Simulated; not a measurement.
# Charge state +2 of Si_i (4-fold void) in SiC (F-43m), part 2 of 2

How does the lattice of SiC (F-43m) respond to Si_i (4-fold void) at charge +2, and which states lie at the filling edge? The model is a cell of 54 host atoms with 1 Si put in.

Plane-wave PAW DFT, r2SCAN; relaxation and single points of a defect supercell at fixed charge in a uniform background.

So far. Step 2 (Relaxing the atoms, r2SCAN): Among the atoms that came to bonding distance: Si55–Si7 2.38 Å (from 3.61); Si55–C8 1.84 Å (from 3.77); Si55–Si9 2.35 Å (from 3.61).

## 3. Single point on the relaxed structure

Level of this step: plane-wave PAW DFT, r2SCAN; single point of a charged defect supercell on the structure relaxed with r2SCAN; PAW set soft_1.

This run also reports how far each state near the gap is spread, and the spin density at the nuclei.

Input file qp2_M2.point/input.yaml:

```yaml
crystal:
  checkpoint: "../qp2_M2.relax.run"
  host: checkpoint
total_charge: 2
basis:
  ecutwfc: 500
  xc_grid: 2
hamiltonian:
  xc: r2scan
  pseudopotentials: { kind: paw, paw: { folder: soft_1 } }
kpoints:
  mp_grid: { grid: [2, 2, 2], shift: [0.5, 0.5, 0.5] }
magnetization:
  spin_polarized: true
  initial_magnetization: 2
  spin_locking: { lock_magnetization: hard }
scf:
  occupations: { method: fixed }
  max_iter: 100
output:
  forces: true
  eigenvalues: true
  charged_corrections:
    epsilon: 7.06
    static_epsilon: 10.43
    defect_position: [0.25, 0.916667, 0.25]
  eigenstates: { localisation: true }
  populations: true
  efg: {}
  band_densities: [{ bands: [v1, v1] }, { bands: [c1, c1] }]
  write_density: true
  write_potential: true
  volumetric_format: npy
checkpoint:
  read: "../qp2_M2.relax.run"
  write: "../qp2_M2.point.run"
  compress: false
  write_wavefunctions: false
  write_every: 100000
```

Run with:

```bash
> dft run input.yaml --threads 4 --pin off --max-ram 7536MiB --backend cpu --events-out ev --progress --plain --runs-dir out
```

Numbers of over 12 decimals in the logs are rounded to 6 here.

What it wrote:

```text
[...]
crystal.checkpoint: the structure is that of <dir>, a `relax` run, at its step 24: its result, under r2scan at a charge of 2 e; 55 atoms read, 0 with a starting moment; crystal.structure_sha256 for this input is
[...]
Crystal: 55 atoms, lattice volume = 558.142 Å³
Basis set: ecut = 500 eV, 14163 PW (Γ), exchange–correlation on 144×144×144 points (8 copies of the dense FFT grid, shifted against one another)
Bands: 165, of which v1, the nominal top of the filled ones, is band 109 counted from 1 (108 counted from 0)
Symmetry: 1 space group operations
[...]
k-points: 4 of 8 (time reversal used)
[...]
Stability of the state it starts from, as read at its close in the collinear treatment: not read, because the mixer in use, unlike msr1, does not test its closes by its own steps (another_mixer); its run was given moments
Starting moments: Σ|m| = 2 μB on 55 of 55 sites; this step starts from the density that it was given
[...]
SCF iter   1: F=—  HF=-24718.690335 eV  |F-HF|=—  |Δ(HF+E_count)|=         —  Δρ=2.59e-7 (↑2.59e-7 ↓2.58e-7)  dr2=1.16e-9  dr2_τ=3.95e-12  dr2_m=2.65e-12  M=2.000 μB ∫|m|=2.040 μB  β_m=1.20  ethr=1.73e-12  ⟨swp⟩=3.5  Hψ=3079  notcnv=0
[...]
SCF iter   2: F=-24718.690335 eV  HF=-24718.690335 eV  |F-HF|=3.20e-10  |Δ(HF+E_count)|=  2.69e-10  Δρ=2.00e-7 (↑2.00e-7 ↓1.99e-7)  dr2=6.88e-10  dr2_τ=2.29e-12  dr2_m=3.41e-13  M=2.000 μB ∫|m|=2.040 μB  ethr=1.00e-12  ⟨swp⟩=6.1  Hψ=5494  notcnv=0
SCF 1 converged in 2 iterations: F = -24718.690335 eV  dr2 = 6.88e-10
[...]
this state was not tested for a lower state beside it, because the mixer in use, unlike msr1, does not test its closes by its own steps (another_mixer; see scf.mixing.algorithm and scf.lower_state_search)
SCF converged after 2 iterations
Magnetization: 2.0000 μB (110.0000 up, 108.0000 down)
Absolute magnetization: 2.0434 μB (∫|ρ↑−ρ↓|, with the PAW one-centre terms)
[...]
Per-site moments (μB) at R_I (Å): [(0.017716, 0.773748), (0.018467, 0.764434), (0.014203, 0.749562), [... 52 left out ...]
Free energy (F): -24718.690335 eV
[...]
Internal energy: -24718.690335 eV  (E = F + TS)
E sigma→0 (E₀):  -24718.690335 eV
Fermi energy:    12.083655 (↑ 12.491636, ↓ 9.495304) eV
[...]
--- Forces (eV/Å), atoms counted from 1 ---
  atom   1  Si    -0.00144115    -0.00374937    -0.00418103
  atom   2  C      0.00091278    -0.00074759    -0.00017944
  atom   3  Si     0.00556799     0.00160530    -0.00206086
  atom   4  C     -0.00276606    -0.00269134     0.00225561
  [... 14 atoms left out ...]
  atom  19  Si    -0.00713852     0.00281978     0.00181019
  atom  20  C      0.00436918    -0.00405176     0.00132937
  atom  21  Si     0.00431129     0.00276944    -0.00092177
  [... 10 atoms left out ...]
  atom  32  C     -0.00060019    -0.00109796     0.00165794
  atom  33  Si    -0.00103426     0.00231839    -0.00052461
  atom  34  C      0.00111360    -0.00008531     0.00037627
  [... 20 atoms left out ...]
  atom  55  Si     0.00521964     0.00176637    -0.00066555
  max |Σ_I F_I| component: 8.60e-3 eV/Å
--- PAW observables at the nuclei: V_zz in 10²¹ V/m², potentials from the cell's mean, atoms counted from 1 ---
  [... 2 lines on atoms farther from the defect left out ...]
  atom   2  C  V_zz =    +0.179387   η = 0.1958   by run symmetry: allowed
            electrostatic potential = -417.691530 V   contact ρ = 866.333978 e/Å³   contact ρ_s (e/Å³): all electrons +0.826370, valence +0.781923
  atom   3  Si V_zz =    -5.670415   η = 0.4385   by run symmetry: allowed
[...]
atom   4  C  V_zz =    -0.219974   η = 0.7314   by run symmetry: allowed
[...]
atom  19  Si V_zz =    -5.760986   η = 0.4693   by run symmetry: allowed
[...]
atom  20  C  V_zz =    -0.186351   η = 0.9621   by run symmetry: allowed
[...]
atom  21  Si V_zz =    -6.048935   η = 0.6066   by run symmetry: allowed
[...]
atom  32  C  V_zz =    +0.210187   η = 0.9873   by run symmetry: allowed
[...]
atom  33  Si V_zz =    -0.575478   η = 0.1737   by run symmetry: allowed
[...]
atom  34  C  V_zz =    +0.218376   η = 0.9444   by run symmetry: allowed
[...]
atom  55  Si V_zz =    -0.564159   η = 0.6241   by run symmetry: allowed
[...]
--- Charged-cell corrections in eV (Makov–Payne, q = +2.000 e, ε = 7.060 of the electrons, 10.430 with the ions) ---
[...]
E_corr1          = +1.430985  (monopole, q²α_M/2εL)
  F Makov-Payne    = n/a  (the rows are of the electrons' constant alone; dft place-levels tells what screens the charge)
[...]
--- Band table (eV; the first three rows and the last of 8) ---
[...]
[... further k-points left out ...]
--- Löwdin populations: 55 sites ---
  site symbol       q [e]    m [muB]
     0     Si      2.9346     0.0743
     1      C      4.9530     0.0563
     2     Si      2.9082     0.0696
     3      C      4.9283     0.0354
  [... 14 atoms left out ...]
    18     Si      2.9062     0.0667
    19      C      4.9165     0.0216
    20     Si      2.9051     0.0609
  [... 10 atoms left out ...]
    31      C      4.9642     0.0108
    32     Si      2.9090     0.0257
    33      C      4.9661     0.0152
  [... 20 atoms left out ...]
    54     Si      2.8484     0.1789
  spilling = 0.012033 (of n_electrons = 218.000000)
--- Band densities, each state counted as filled ---
  window                                       electrons  max residual (eV)  cut levels
  bands: [v1, v1]                    1.000000 + 1.000000             4.4e-6           0
  bands: [c1, c1]                    1.000000 + 1.000000             5.3e-6           0
```

It took 44 s on 4 threads of Arm Neoverse V2, shared host; peak memory 2.7 GiB; 2.9 min of CPU time.

From eigenstates.tsv, first k-point; energies on the run's zero. The participation number counts the atoms that a state is spread over, of 55; bands count from 0.

```csv
spin,band,energy (eV),occupation,participation,largest share on,share
down,102,8.800,1.00,36.0,C6,0.04
down,103,8.884,1.00,29.8,C54,0.09
down,104,8.955,1.00,38.6,C54,0.06
down,105,8.956,1.00,38.4,C54,0.06
down,106,9.494,1.00,33.3,C36,0.07
down,107,9.495,1.00,33.2,C52,0.06
down,108,12.219,0.00,34.5,Si55,0.07
down,109,12.281,0.00,45.3,Si55,0.04
down,110,12.289,0.00,45.4,Si55,0.04
down,111,12.825,0.00,36.5,Si55,0.08
down,112,13.065,0.00,44.7,Si21,0.04
up,104,8.933,1.00,38.3,C54,0.06
up,105,8.935,1.00,38.5,C54,0.06
up,106,9.471,1.00,33.0,C52,0.06
up,107,9.473,1.00,33.1,C36,0.07
up,108,11.824,1.00,31.4,Si55,0.09
up,109,12.037,1.00,42.1,Si55,0.05
up,110,12.097,0.00,43.5,Si55,0.05
up,111,12.581,0.00,31.2,Si55,0.09
up,112,12.879,0.00,43.4,Si5,0.04
up,113,12.910,0.00,43.5,Si37,0.04
up,114,13.269,0.00,43.7,Si55,0.05
```

Under r2SCAN at the first k-point of a 2×2×2 shifted mesh, the highest filled state is spin up, spread over 42 of 55 atoms, and the lowest empty one, 0.06 eV above it, is spin up, spread over 43 of 55 atoms.

Löwdin populations of the atoms near the centre, and their excess over far atoms of the same element, which can also hold differences between inequivalent host sites (the log counts sites from 0):

```csv
atom,distance from the centre (Å),electrons,excess
Si55,1.86,2.848,-0.069
Si33,1.93,2.909,-0.008
Si21,1.99,2.905,-0.012
Si19,1.99,2.906,-0.011
Si3,2.00,2.908,-0.009
C2,2.13,4.953,-0.007
C4,2.13,4.928,-0.032
C20,2.13,4.917,-0.044
```

The largest moments in the atoms' spheres: Si55 0.04, C2 0.02, Si1 0.02, Si37 0.01, Si3 0.01, Si7 0.01 μB.

Isotropic hyperfine couplings from the contact spin densities (Fermi contact term with core polarisation, no dipolar part), the largest:

```csv
atom,isotope,distance from the centre (Å),contact spin density (e/Å³),A (MHz)
Si55,29Si,1.86,1.55,-101.9
C2,13C,2.13,0.826,68.8
C4,13C,2.13,0.565,47.0
C8,13C,3.70,0.534,44.5
Si1,29Si,3.65,0.523,-34.4
C20,13C,2.13,0.402,33.5
Si3,29Si,2.00,0.364,-24.0
Si7,29Si,3.76,0.356,-23.5
Si13,29Si,5.65,0.334,-22.0
Si5,29Si,3.65,0.333,-21.9
```

Spin density in the ac plane at fractional y = 0.917, through the centre.

Ten even steps from '0' (-0.06 × 1e-2 e/Å³) to '9' (2.28 × 1e-2 e/Å³), each cell a mean:
```
41134345520599765411477887
52013344431157654310257998
52001233331013443210025798
52000122221001222210002577
52000011210000011110000246
31000000110000000100000012
00000000000000000000001110
21222111100111111100112233
53343222100122212100123455
53233332210112221110023566
63112333210011221110013577
84100234320001122100001489
96200123321000011100000259
65200012210000001100000014
11100112110111110000011221
20122233211343221100123455
52123454421466432200123467
63113565421356653210023466
42101355420135654210012455
42000134320012455310001245
53100023310001246420000135
54200012211111135410000013
13321122102554333200122221
11343334301798654301455554
```
Columns run along a (9.2 Å), rows up along c (9.2 Å).

Electrostatic potential energy in the ac plane at fractional y = 0.917, through the centre. With pseudopotentials it is smooth inside the atoms' cores, unlike the true potential.

Ten even steps from '0' (-24 eV) to '9' (13 eV), each cell a mean:
```
42478998510168998632589997
87789999864478999887789999
99999999998889999999999999
99999999999999999999999999
78999998789999987789999987
35899986447999985358999863
01589986102799984004899972
10379997300489996201689985
53478998743579998633689998
87789999987789999887789999
99999999999999999999999999
99999998899999999999999988
78999987668999987789999866
25899985214799985358999741
01689996100489984004899840
00379998400168986201689962
32479999752368998633689986
87789999987788999887789999
99999999999999999999999999
99999999999999999999999999
89999998889999988789999987
46899986457999985457999874
01689985102699984003799962
00379996100279996200589984
```
Columns run along a (9.2 Å; values clipped at the 3rd and 97th percentile), rows up along c (9.2 Å).

Valence density in the ac plane at fractional y = 0.917, through the centre. It is the smooth field of the valence electrons, not physical close to the nuclei.

Values in e/Å³, 13 rows by 16 columns, each cell a mean:
```
0.30 0.33 0.19 0.09 0.12 0.26 0.33 0.28 0.14 0.09 0.19 0.32 0.30 0.16 0.10 0.16
0.15 0.19 0.17 0.11 0.10 0.14 0.21 0.22 0.15 0.10 0.11 0.16 0.19 0.16 0.11 0.11
0.25 0.19 0.17 0.18 0.23 0.25 0.21 0.18 0.18 0.21 0.25 0.22 0.18 0.17 0.20 0.25
0.44 0.33 0.18 0.16 0.30 0.44 0.39 0.22 0.15 0.24 0.40 0.43 0.27 0.16 0.19 0.35
0.37 0.37 0.19 0.10 0.15 0.32 0.40 0.26 0.11 0.12 0.26 0.40 0.32 0.15 0.10 0.20
0.15 0.20 0.16 0.09 0.09 0.14 0.22 0.20 0.11 0.07 0.10 0.19 0.22 0.15 0.10 0.10
0.19 0.16 0.15 0.15 0.18 0.21 0.20 0.18 0.16 0.16 0.17 0.17 0.17 0.18 0.20 0.21
0.37 0.27 0.15 0.16 0.29 0.38 0.33 0.23 0.18 0.26 0.38 0.37 0.24 0.18 0.26 0.34
0.39 0.35 0.17 0.10 0.19 0.36 0.39 0.29 0.15 0.16 0.33 0.44 0.33 0.16 0.15 0.28
0.23 0.26 0.16 0.09 0.09 0.16 0.26 0.24 0.13 0.09 0.14 0.25 0.26 0.15 0.09 0.12
0.13 0.15 0.14 0.12 0.11 0.12 0.14 0.16 0.14 0.12 0.13 0.15 0.17 0.15 0.13 0.13
0.31 0.21 0.15 0.17 0.25 0.30 0.24 0.17 0.16 0.23 0.32 0.29 0.20 0.17 0.21 0.31
0.46 0.37 0.17 0.13 0.27 0.40 0.39 0.26 0.14 0.19 0.38 0.45 0.31 0.16 0.17 0.33
```
Columns run along a (9.2 Å), rows up along c (9.2 Å).

## 4. Summary of results

* charge: +2
* total moment: 2.00 μB, locked in the input
* energy over the lowest state of this charge, uncorrected: 0.72 eV
* energy gained in the first finished relaxation of this state as set up: 10.54 eV, from the start as set up
* largest displacement from the places given at the start: 1.86 Å
* neighbours of Si55: C 1.84, C 1.84, C 1.84, C 1.85, Si 2.34, Si 2.34, Si 2.35, Si 2.38, Si 2.38, Si 2.39 Å
* highest filled state at the first k-point: spin up, spread over 42 of 55 atoms
* lowest empty state at the first k-point: 0.06 eV above it, spin up, spread over 43 of 55 atoms

**Reading.** At charge +2 the cell relaxes by 10.54 eV from its start (a figure that depends in part on that start) in its first finished relaxation; after the last one (r2SCAN) atoms stand up to 1.86 Å from the places given at the start; at the first k-point the highest filled state is spread over 42 of 55 atoms and the lowest empty one lies 0.06 eV above it. Another run of this charge, with another spin or start, lies 0.72 eV lower under r2SCAN at a 2×2×2 shifted mesh, so this is not the ground state. The energy fell by 10.541 eV from the randomly displaced start; against the sites as typed, Si55 ends farthest off, by 1.86 Å, once the mean shift is taken out. Si55 ends 1.86 Å from where it was put, so the defect's name tells the start alone. Under r2SCAN the spin or a carrier reads as spread out; as far as it is, those hyperfine couplings shrink as the cell grows and aren't those of a centre alone. What this leaves open: r2SCAN makes the gap too small and tends to spread out bound carriers.

[Logs are printed without paths, hosts, clocks, repeated set-up lines and the standing remarks that a program may print on its own settings, such as how far it seeks lower states.]

[Hosts, paths, dates, database ids (printed as entryN), source tags and the programs' standing remarks are cut or masked in the printed files.]

[A defect's name tells the site on which it was built; relaxed atoms can leave that site.]

[For some hosts the program warned that the k-mesh of the response run may be too coarse for force constants and the static dielectric constant; such warnings are not shown here.]
